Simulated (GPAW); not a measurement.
Consider Ge (diamond-type (Si)1-x(Ge)x, x = 1, Fd-3m).

```xyz
16
Lattice="0.0000 5.6580 5.6580 5.6580 0.0000 5.6580 5.6580 5.6580 0.0000" Properties=species:S:1:pos:R:3 pbc="T T T"
Ge    0.0000    0.0000    0.0000
Ge    1.4145    1.4145    1.4145
Ge    2.8290    2.8290    0.0000
Ge    4.2435    4.2435    1.4145
Ge    2.8290    0.0000    2.8290
Ge    4.2435    1.4145    4.2435
Ge    5.6580    2.8290    2.8290
Ge    7.0725    4.2435    4.2435
Ge    0.0000    2.8290    2.8290
Ge    1.4145    4.2435    4.2435
Ge    2.8290    5.6580    2.8290
Ge    4.2435    7.0725    4.2435
Ge    2.8290    2.8290    5.6580
Ge    4.2435    4.2435    7.0725
Ge    5.6580    5.6580    5.6580
Ge    7.0725    7.0725    7.0725
```

Absorber: atom 1, with 4 Ge at 2.45 Å (tetrahedral). Method: GPAW, LDA, excited-electron core hole (neutral cell), 16-atom cell with 8.0 Å between holes, 4×4×4 k points, dipole transitions, Gaussian full width 1.96 eV up to 4 eV, rising linearly to 3.5 eV at 25 eV.

Q: Where do the maxima of the Ge K edge fall?

Main maxima up to 25 eV above the zero (height): 3.2 eV (1.65), 9.8 eV (1.13) and 17.6 eV (0.80). A K edge sees empty p states on the absorber. 

The Ge K spectrum (energy from the lowest empty level; intensity scaled to a mean of 1 over the first 20 eV):

| E (eV) | intensity |
| --- | --- |
| -2.0 | 0.01 |
| -1.5 | 0.06 |
| -1.0 | 0.19 |
| -0.5 | 0.44 |
| 0.0 | 0.76 |
| 0.5 | 1.05 |
| 1.0 | 1.21 |
| 1.5 | 1.28 |
| 2.0 | 1.35 |
| 2.5 | 1.49 |
| 3.0 | 1.63 |
| 3.5 | 1.63 |
| 4.0 | 1.49 |
| 4.5 | 1.29 |
| 5.0 | 1.15 |
| 5.5 | 1.11 |
| 6.0 | 1.11 |
| 6.5 | 1.09 |
| 7.0 | 1.04 |
| 7.5 | 1.01 |
| 8.0 | 1.02 |
| 8.5 | 1.06 |
| 9.0 | 1.10 |
| 9.5 | 1.13 |
| 10.0 | 1.13 |
| 10.5 | 1.11 |
| 11.0 | 1.06 |
| 11.5 | 0.99 |
| 12.0 | 0.90 |
| 12.5 | 0.81 |
| 13.0 | 0.73 |
| 13.5 | 0.66 |
| 14.0 | 0.62 |
| 14.5 | 0.60 |
| 15.0 | 0.60 |
| 15.5 | 0.63 |
| 16.0 | 0.68 |
| 16.5 | 0.74 |
| 17.0 | 0.78 |
| 17.5 | 0.80 |
| 18.0 | 0.79 |
| 18.5 | 0.77 |
| 19.0 | 0.75 |
| 19.5 | 0.75 |
| 20.0 | 0.76 |
| 20.5 | 0.78 |
| 21.0 | 0.80 |
| 21.5 | 0.80 |
| 22.0 | 0.79 |
| 22.5 | 0.79 |
| 23.0 | 0.79 |
| 23.5 | 0.81 |
| 24.0 | 0.84 |
| 24.5 | 0.88 |
| 25.0 | 0.91 |
| 25.5 | 0.93 |
| 26.0 | 0.93 |

The script folds with a Gaussian, whereas the core hole's own line is a Lorentzian, so the onset is too steep and the first peak too high. The unit cell's mesh shows no gap over 0.35 eV. That is right for a metallic compound; for a small-gap or correlated insulator it would be the fault of the functional or of the assumed magnetic order, and the hole would be screened too well.

Measured cost of the runs behind these results (GPAW, LDA, Ge, 16 atoms, cutoff 400 eV), all on 4 MPI ranks of AMD EPYC 9R45 (Zen 5), shared host:

| run | k-mesh | spectrum's k-mesh | empty bands | core hole | wall time |
| --- | --- | --- | --- | --- | --- |
| SCF | 4×4×4 | – | – | – | 11 s |
| core-level spectrum | 3×3×3 | 4×4×4 | 185 | XCH | 38 s |

[Banner, clock and machine lines of the logs are left out without a mark of their own.]

[Logs are printed without paths, hosts, clocks, repeated set-up lines and the standing remarks that a program may print on its own settings, such as how far it seeks lower states.]

[Hosts, paths, dates, database ids (printed as entryN), source tags and the programs' standing remarks are cut or masked in the printed files.]

[Lists of maxima count a maximum above −3 eV only where it reaches 4 % of the highest in the window and stands out from its surroundings by 2 % of it (1.5 % where it reaches 55 %); shoulders and weaker maxima are passed over, and of the rest the first, up to two pre-edge ones and the few strongest are named.]
